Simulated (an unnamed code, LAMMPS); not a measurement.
# A ladder of settings on amorphous carbon (174 atoms), part 3 of 4

Aim: see how far forces, energy and pressure of amorphous carbon (174 atoms) move when the settings change, and what each change costs. A setting counts as converged where the r.m.s. difference of forces stays under 1 % of the r.m.s. force.

unnamed code; Kohn-Sham DFT, PBE, PAW (set soft_2), plane waves.

The cell: 174 C. The quench rate of 120 K/ps is orders of magnitude faster than experiment. The network of bonds at the start is that of the classical potential that made the cell. The Brillouin zone is sampled at Γ only, in a cell whose shortest periodic width is 12 Å.

So far. Step 10 (Cutoff 350 eV): Forces differ from the reference by 9.7 meV/Å r.m.s., 0.68 % of their size, within a tolerance of 1 %; the energy by +27 meV/atom and the pressure by -0.16 GPa.

## 11. Spin polarised

Spin is switched on, but no starting moments are typed.

input.yaml reads:

```yaml
crystal:
  lattice:
    - [11.5149, 0.0, 0.0]
    - [0.0, 11.5149, 0.0]
    - [0.0, 0.0, 11.5149]
  atoms:
    [... the 174 atom lines of step 3 ...]
kpoints:
  mp_grid: { grid: [1, 1, 1] }
hamiltonian:
  xc: pbe
scf:
  occupations: { method: fermi_dirac, width: 0.025 }
output:
  forces: true
  stress: true
  populations: true
  dos:
    method: { smearing: { sigma: 0.15 } }
    de: 0.1
    projected: { site_lists: { C: [C] } }
  eigenvalues: true
magnetization:
  spin_polarized: true
```

Command:

```sh
dft run input.yaml --threads 4 --pin off --max-ram 8192MiB --backend cpu --events-out ev --progress --plain --runs-dir out
```

Numbers of over 12 decimals in the logs are rounded to 6 here.

The log of the run:

```text
[...]
Crystal: 174 atoms, lattice volume = 1526.794 Å³
Basis set: ecut = 420 eV, 29855 PW (Γ), exchange–correlation on 160×160×160 points (8 copies of the dense FFT grid, shifted against one another)
Bands: 522, of which v1, the nominal top of the filled ones, is band 348 counted from 1 (347 counted from 0)
Symmetry: 1 space group operations
[...]
k-points: 1
[...]
SCF iter   1: F=—  HF=-43526.178720 eV  |F-HF|=—  |Δ(HF+E_count)|=         —  Δρ=5.29e-2 (↑5.29e-2 ↓5.29e-2)  dr2=1.59e2  dr2_m=0.00e0  M=0.000 μB ∫|m|=0.000 μB  β_m=0.30  ethr=3.10e-3  ⟨swp⟩=5.0  Hψ=2041  notcnv=0  defer=132
[...]
spin=Collinear: Kerker preconditioning applied to the charge; magnetization (m = ρ↑ − ρ↓) channel mixes plain (no charge-response kernel on spin).
SCF iter   2: F=—  HF=-43505.419284 eV  |F-HF|=—  |Δ(HF+E_count)|=    2.08e1  Δρ=3.88e-2 (↑3.88e-2 ↓3.88e-2)  dr2=8.47e1  dr2_m=0.00e0  M=0.000 μB ∫|m|=0.000 μB  β_m=0.65  ethr=3.10e-3  ⟨swp⟩=3.0  Hψ=971  notcnv=0  defer=152
SCF iter   3: F=—  HF=-43477.772833 eV  |F-HF|=—  |Δ(HF+E_count)|=    2.76e1  Δρ=1.28e-2 (↑1.28e-2 ↓1.28e-2)  dr2=2.14e1  dr2_m=0.00e0  M=0.000 μB ∫|m|=0.000 μB  β_m=0.59  ethr=3.10e-3  ⟨swp⟩=4.0  Hψ=749  notcnv=0  defer=152
[...]
SCF iter  37: F=—  HF=-43476.171720 eV  |F-HF|=—  |Δ(HF+E_count)|=   6.07e-8  Δρ=8.93e-7 (↑8.93e-7 ↓8.77e-7)  dr2=2.59e-8  dr2_m=7.91e-9  M=5.899 μB ∫|m|=11.320 μB  β_m=1.00  ethr=3.23e-12  ⟨swp⟩=3.0  Hψ=2440  notcnv=0
SCF iter  38: F=-43476.171720 eV  HF=-43476.171720 eV  |F-HF|=1.09e-8  |Δ(HF+E_count)|=   3.40e-8  Δρ=7.80e-7 (↑7.80e-7 ↓6.26e-7)  dr2=2.06e-8  dr2_m=3.90e-9  M=5.899 μB ∫|m|=11.320 μB  ethr=3.23e-12  ⟨swp⟩=3.0  Hψ=2389  notcnv=0
SCF 1 converged in 38 iterations: F = -43476.171720 eV  dr2 = 2.06e-8
[...]
SCF converged after 38 iterations
Magnetization: 5.8992 μB (350.9496 up, 345.0504 down)
Absolute magnetization: 11.3305 μB (∫|ρ↑−ρ↓|, with the PAW one-centre terms)
[...]
Per-site moments (μB) at R_I (Å): [(-0.048734, 0.608521), (0.00311914, 0.579635), (0.013073, 0.629115), (-0.00228426, 0.623886), (-0.025292, 0.608258), [...]
Free energy (F): -43476.171720 eV
[...]
Internal energy: -43476.114808 eV  (E = F + TS)
E sigma→0 (E₀):  -43476.143264 eV
Entropy (-TS):   -0.056911 eV (-0.327 meV/atom)
Fermi energy:    7.057599 eV
[...]
Σ components = -43476.171720   (vs F -43476.171720, Δ=0.00e0)
--- Forces (eV/Å), atoms counted from 1 ---
  atom   1  C      1.22973093     0.75079292     1.60156619
  atom   2  C      1.34716184    -1.30406120    -1.41757098
  atom   3  C      0.91615062    -0.03514629     0.13850676
  atom   4  C     -2.44515155     0.99291970    -1.78260469
[...]
atom 174  C      1.16522741    -1.20101073    -0.41655535
  max |Σ_I F_I| component: 3.04e-5 eV/Å
--- Stress (GPa, compression-positive) ---
      -22.987394      -0.491331      -1.117270
       -0.491331     -18.402637       2.596099
       -1.117270       2.596099     -21.369985
  P = ⅓ Tr σ = -20.9200 GPa (-209.200 kbar)
--- Band table (eV) ---
[...]
--- Löwdin populations: 174 sites ---
  site symbol       q [e]    m [muB]
     0      C      3.9297    -0.1290
     1      C      3.9096     0.0107
     2      C      3.9915     0.0274
[...]
173      C      3.9813    -0.0928
  spilling = 0.007674 (of n_electrons = 696.000000)
```

The job ended after 3.1 min (4 threads of Arm Neoverse V1, shared host; peak memory 3.9 GiB).

The program notes that spin was on with no starting moments and the stability of the SCF solution was not settled.

Forces differ from the reference by 89 meV/Å r.m.s., 6.2 % of their size; the energy by -1.9 meV/atom and the pressure by +0.20 GPa. It took 3.1 min and 38 cycles; the reference's time can't be set against it, since the two runs asked for unlike analyses. With spin the free energy lies 1.9 meV/atom lower, so the unpolarised reference isn't the lowest state found.

The run gave:

```yaml
free_energy: -43476.1717 eV
free_energy_per_atom: -249.8631 eV/atom
scf_cycles: 38
pressure: -20.92 GPa
r_m_s_force_component: 1.423 eV/Å
longest_force: 5.411 eV/Å
fermi_energy: 7.058 eV
levels_partly_filled_by_over_2_per_cent: 5
total_moment: 5.899 μB
absolute_moment: 11.33 μB
spilling_of_the_projection: 0.007674
```

Length of the force by element and coordination:

| element | coordination | atoms | mean length of the force (eV/Å) | spread | least | most |
| --- | --- | --- | --- | --- | --- | --- |
| C | all | 174 | 2.25 | 1.02 | 0.426 | 5.41 |
| C | 2 | 3 | 4.21 | 0.775 | 3.15 | 4.98 |
| C | 3 | 156 | 2.24 | 0.993 | 0.426 | 5.41 |
| C | 4 | 15 | 1.87 | 0.869 | 0.595 | 3.42 |

The mean of these charges, 0.031 e, is only the charge that the projection spills.

Löwdin charges by element and coordination (they lack the spilled electrons, 0.031 e an atom on average):

| element | coordination | atoms | mean charge (e) | spread | least | most |
| --- | --- | --- | --- | --- | --- | --- |
| C | all | 174 | 0.0307 | 0.0271 | -0.0662 | 0.0912 |
| C | 2 | 3 | -0.0358 | 0.0294 | -0.0662 | 0.004 |
| C | 3 | 156 | 0.0305 | 0.0262 | -0.0406 | 0.0912 |
| C | 4 | 15 | 0.0465 | 0.0095 | 0.0299 | 0.065 |

Magnetic moments by element and coordination:

| element | coordination | atoms | mean moment (μB) | spread | least | most |
| --- | --- | --- | --- | --- | --- | --- |
| C | all | 174 | 0.0148 | 0.0509 | -0.152 | 0.297 |
| C | 2 | 3 | 0.0248 | 0.0256 | -0.0112 | 0.0468 |
| C | 3 | 156 | 0.0159 | 0.0534 | -0.152 | 0.297 |
| C | 4 | 15 | 0.0021 | 0.0071 | -0.0138 | 0.018 |

Density of states as counts of states in windows of 1 eV (from the Fermi level), total and the larger projections:

| from (eV) | to (eV) | total up | total down | C p | C s |
| --- | --- | --- | --- | --- | --- |
| -18 | -17 | 11.7 | 11.7 | 5.9 | 17.3 |
| -17 | -16 | 14.3 | 13.9 | 8.4 | 19.5 |
| -16 | -15 | 16.6 | 16.6 | 11.3 | 21.6 |
| -15 | -14 | 13.8 | 14.1 | 11.3 | 16.4 |
| -14 | -13 | 13.5 | 13.4 | 12.4 | 14.2 |
| -13 | -12 | 15.6 | 15.5 | 16.5 | 14.4 |
| -12 | -11 | 14.1 | 14.4 | 17.1 | 11.1 |
| -11 | -10 | 15.1 | 14.9 | 20.5 | 9.3 |
| -10 | -9 | 18.1 | 18.0 | 27.7 | 8.1 |
| -9 | -8 | 20.4 | 20.3 | 34.6 | 5.7 |
| -8 | -7 | 28.2 | 27.7 | 50.6 | 4.8 |
| -7 | -6 | 30.5 | 30.7 | 57.2 | 3.7 |
| -6 | -5 | 30.2 | 30.4 | 57.6 | 2.8 |
| -5 | -4 | 17.3 | 17.8 | 33.5 | 1.5 |
| -4 | -3 | 15.9 | 15.4 | 29.4 | 1.7 |
| -3 | -2 | 19.4 | 19.2 | 36.2 | 2.2 |
| -2 | -1 | 21.1 | 20.1 | 38.6 | 2.3 |
| -1 | 0 | 25.1 | 21.6 | 43.5 | 2.7 |
| 0 | 1 | 19.9 | 23.1 | 39.6 | 2.7 |
| 1 | 2 | 18.6 | 19.9 | 35.2 | 2.6 |
| 2 | 3 | 17.8 | 18.1 | 32.8 | 2.2 |
| 3 | 4 | 13.7 | 13.8 | 24.6 | 2.0 |
| 4 | 5 | 8.4 | 9.0 | 15.0 | 1.5 |

Between -21 and -18 eV lie 19 more states.

The levels nearest the highest filled one (over half full), pooled over k-points and spins:

| level less the highest filled one (eV) | occupation |
| --- | --- |
| -0.120 | 0.998 |
| -0.106 | 0.996 |
| -0.0921 | 0.993 |
| -0.0822 | 0.99 |
| -0.0145 | 0.863 |
| 0 | 0.779 |
| 0.0637 | 0.217 |
| 0.0932 | 0.078 |
| 0.102 | 0.056 |
| 0.133 | 0.017 |
| 0.158 | 0.006 |
| 0.170 | 0.004 |

## 12. With basis.ecutwfc = "14.7 Ry"

Changed here: basis.ecutwfc = "14.7 Ry".

input.yaml: that of step 11 with these lines changed.

```diff
@@ -8,3 +8,3 @@
 kpoints:
-  mp_grid: { grid: [1, 1, 1] }
+  mp_grid: { grid: [1, 1, 1], shift: [0.0, 0.0, 0.0] }
 hamiltonian:
@@ -22,3 +22,3 @@
   eigenvalues: true
-magnetization:
-  spin_polarized: true
+basis:
+  ecutwfc: "14.7 Ry"
```

The log of the run:

```text
[...]
Crystal: 174 atoms, lattice volume = 1526.794 Å³
Basis set: ecut = 200.003689 eV, 9795 PW (Γ), exchange–correlation on 108×108×108 points (8 copies of the dense FFT grid, shifted against one another)
Bands: 522, of which v1, the nominal top of the filled ones, is band 348 counted from 1 (347 counted from 0)
Symmetry: 1 space group operations
[...]
k-points: 1
[...]
SCF iter   1: F=—  HF=-43210.211075 eV  |F-HF|=—  |Δ(HF+E_count)|=         —  Δρ=5.66e-2  dr2=2.40e1  ethr=1.77e-3  ⟨swp⟩=6.0  Hψ=2307  notcnv=0  defer=101
[...]
SCF iter  13: F=-43205.817396 eV  HF=-43205.817396 eV  |F-HF|=1.18e-8  |Δ(HF+E_count)|=   6.71e-9  Δρ=8.28e-7  dr2=1.63e-8  ethr=1.44e-11  ⟨swp⟩=3.0  Hψ=1157  notcnv=0
SCF 1 converged in 13 iterations: F = -43205.817396 eV  dr2 = 1.63e-8
[...]
SCF converged after 13 iterations
Free energy (F): -43205.817396 eV
[...]
Internal energy: -43205.690759 eV  (E = F + TS)
E sigma→0 (E₀):  -43205.754078 eV
Entropy (-TS):   -0.126637 eV (-0.728 meV/atom)
Fermi energy:    7.364874 eV
[...]
--- Forces (eV/Å), atoms counted from 1 ---
  atom   1  C      1.35777610     0.55273664     1.43574562
  atom   2  C      1.52054164    -1.36335069    -1.28839175
  atom   3  C      0.81608899    -0.37939880    -0.15049244
  atom   4  C     -2.40913376     0.09920669    -1.09108789
  atom   5  C     -1.87242002     2.50897986    -1.14697301
  atom   6  C     -0.79143366     0.04366837    -0.90936586
  atom   7  C     -0.27981991    -0.14533490    -0.56567241
  atom   8  C     -1.50032276    -0.50175160     1.36949370
  atom   9  C     -0.80333817     1.63966402    -2.28248803
  atom  10  C      0.73836815    -0.16824299     1.47599452
  atom  11  C     -1.19086941    -1.74240708     1.63312260
  atom  12  C      0.90327601     0.03335699     0.13596696
  atom  13  C      1.02202511    -0.76735587    -1.95375632
  atom  14  C     -0.58577234    -0.80144717     0.17395316
[...]
atom 173  C     -2.24238619    -1.00800719     1.16437265
  atom 174  C      1.28868868    -0.58397195     0.14654401
  max |Σ_I F_I| component: 4.41e-5 eV/Å
--- Stress (GPa, compression-positive) ---
       -2.214517      -0.484077      -1.100832
       -0.484076       0.415800       3.002750
       -1.100832       3.002750      -0.130778
  P = ⅓ Tr σ = -0.6432 GPa (-6.432 kbar)
--- Band table (eV) ---
[...]
--- Löwdin populations: 174 sites ---
  site symbol       q [e]
     0      C      3.9279
     1      C      3.9156
     2      C      3.9918
[...]
173      C      3.9858
  spilling = 0.007845 (of n_electrons = 696.000000)
```

It took 25 s on 4 threads; peak memory 1 GiB.

Forces differ from the reference by 338 meV/Å r.m.s., 24 % of their size, far over a tolerance of 1 %; the energy by +1552 meV/atom and the pressure by +20 GPa.

## 13. Cost against change

Each row is set against the plane-wave reference (Kohn-Sham DFT, PBE, PAW (set soft_2), plane waves; r.m.s. force component 1.42 eV/Å). Energies are set beside the reference only for runs with its functional, potentials and electron count. The program adds a Pulay correction for the finite basis to its stress, so pressure follows the cutoff otherwise than in a code without one. Times are for 4 threads of Arm Neoverse V1, shared host. The reference's time includes grids, which some other runs skip.

| run | Δ force, r.m.s. (meV/Å) | share of r.m.s. force (%) | Δ energy (meV/atom) | Δ pressure (GPa) | cycles | time | host memory (GiB) |
| --- | --- | --- | --- | --- | --- | --- | --- |
| reference | - | - | - | - | 14 | 52 s | 2.3 |
| functional LDA | 71.4 | 5.02 | - | -8.46 | 14 | 47 s | 2.1 |
| dispersion D3(BJ) | 36.8 | 2.59 | - | -2.00 | 14 | 48 s | 2.2 |
| support functions low | 1.00 | 0.0707 | -3.51 | -0.0091 | 16 | 2.8 min | 3.0 |
| functional RPBE | 30.8 | 2.17 | - | 3.89 | 14 | 48 s | 2.2 |
| own harder PAW set (820 eV) | 1.65 | 0.116 | - | -0.0337 | 16 | 2 min | 5.1 |
| cutoff 600 eV | 0.707 | 0.0497 | -3.09 | -0.0035 | 14 | 81 s | 3.5 |
| cutoff 350 eV | 9.66 | 0.680 | 26.9 | -0.156 | 14 | 42 s | 1.8 |
| spin polarised | 88.8 | 6.25 | -1.86 | 0.195 | 38 | 3.1 min | 3.9 |
| basis.ecutwfc = "14.7 Ry" | 338 | 23.8 | 1552 | 20.5 | 13 | 25 s | 1.00 |

## 14. What the reference run shows

With the settings judged, the reference run is read for its physics.

Neighbours are counted within 1.85 Å (C-C).

Length of the force by element and coordination:

| element | coordination | atoms | mean length of the force (eV/Å) | spread | least | most |
| --- | --- | --- | --- | --- | --- | --- |
| C | all | 174 | 2.25 | 1.01 | 0.455 | 5.43 |
| C | 2 | 3 | 4.19 | 0.845 | 3.04 | 5.04 |
| C | 3 | 156 | 2.24 | 0.974 | 0.455 | 5.43 |
| C | 4 | 15 | 1.87 | 0.896 | 0.521 | 3.47 |

Intrinsic-atomic-orbital charges by element and coordination:

| element | coordination | atoms | mean charge (e) | spread | least | most |
| --- | --- | --- | --- | --- | --- | --- |
| C | all | 174 | 0 | 0.0263 | -0.0922 | 0.0603 |
| C | 2 | 3 | -0.0647 | 0.0295 | -0.0922 | -0.0238 |
| C | 3 | 156 | -5.0e-4 | 0.0251 | -0.0706 | 0.0603 |
| C | 4 | 15 | 0.0186 | 0.0082 | 0.0037 | 0.0345 |

States in the cell by windows of 1 eV, zero at the Fermi level; the larger projections on atomic orbitals stand beside the total:

| from (eV) | to (eV) | total | C p | C s |
| --- | --- | --- | --- | --- |
| -18 | -17 | 23.4 | 5.8 | 17.3 |
| -17 | -16 | 27.9 | 8.3 | 19.3 |
| -16 | -15 | 33.1 | 11.2 | 21.6 |
| -15 | -14 | 28.3 | 11.4 | 16.7 |
| -14 | -13 | 26.9 | 12.4 | 14.3 |
| -13 | -12 | 30.9 | 16.3 | 14.3 |
| -12 | -11 | 28.6 | 17.1 | 11.2 |
| -11 | -10 | 30.0 | 20.4 | 9.3 |
| -10 | -9 | 35.6 | 27.2 | 8.1 |
| -9 | -8 | 40.8 | 34.6 | 5.8 |
| -8 | -7 | 54.8 | 49.6 | 4.8 |
| -7 | -6 | 61.4 | 57.3 | 3.7 |
| -6 | -5 | 61.3 | 58.2 | 2.8 |
| -5 | -4 | 35.7 | 34.1 | 1.5 |
| -4 | -3 | 30.7 | 28.9 | 1.7 |
| -3 | -2 | 38.7 | 36.3 | 2.2 |
| -2 | -1 | 40.3 | 37.8 | 2.3 |
| -1 | 0 | 47.1 | 43.8 | 2.8 |
| 0 | 1 | 44.8 | 41.3 | 2.8 |
| 1 | 2 | 37.8 | 34.5 | 2.5 |
| 2 | 3 | 35.9 | 32.8 | 2.2 |
| 3 | 4 | 27.5 | 24.6 | 2.0 |
| 4 | 5 | 18.1 | 15.7 | 1.6 |

Between -20 and -18 eV lie 18 more states.

The levels nearest the highest filled one (over half full), pooled over k-points and spins:

| level less the highest filled one (eV) | occupation |
| --- | --- |
| -0.182 | 2.00 |
| -0.174 | 2.00 |
| -0.124 | 1.99 |
| -0.0514 | 1.89 |
| -0.0089 | 1.50 |
| 0 | 1.36 |
| 0.0281 | 0.817 |
| 0.0575 | 0.351 |
| 0.101 | 0.073 |
| 0.143 | 0.014 |
| 0.213 | 0.001 |
| 0.246 | 0 |

Valence density in the ac plane at fractional y = 0.273, with atoms of C within 0.2 Å of it. It is the smooth field of the valence electrons, not physical close to the nuclei.

Ten even steps from '0' (0.0 e/Å³) to '9' (1.9 e/Å³), each cell a mean:
```
00232100148952112578631000000000
00256310137952001135653110000000
00379842248974210012564210000000
00268986679998642112464100011100
00123478764446786334774211233100
00001246521012467668997434676310
01111245310000134445665456786310
23443466420011345311111222333211
58743347753335786410000000011112
57521125998555675421000000000113
22110015996322222333310000000001
00001136962100001258741000000000
00123479851000000147863110012321
32344567631000000013577532247874
77753222210000000001268852247887
89741000001343200000147631112335
58620000013686310000023210000012
69731000002454200000011000000012
89952000000111000001110000000135
56532100000000000012331111111223
11111100000000000013676556643211
00000110000000010014899889974210
00001111124432222347875444432100
00111100148864334689731111110000
```
Columns run along a (11.5 Å), rows up along c (11.5 Å). Atoms in or near the plane, at fractional coordinates: C at (0.04, 0.35), C at (0.24, 0.46), C at (0.28, 0.58), C at (0.92, 0.41), C at (0.35, 0.87), C at (0.66, 0.10), C at (0.65, 0.76), C at (0.13, 0.87), C at (0.34, 0.99), C at (0.59, 0.99), C at (0.05, 0.22).

(Part 3 of 4 ends here.)

[Logs are printed without paths, hosts, clocks, repeated set-up lines and the standing remarks that a program may print on its own settings, such as how far it seeks lower states.]

[Hosts, paths, dates, database ids (printed as entryN), source tags and the programs' standing remarks are cut or masked in the printed files.]
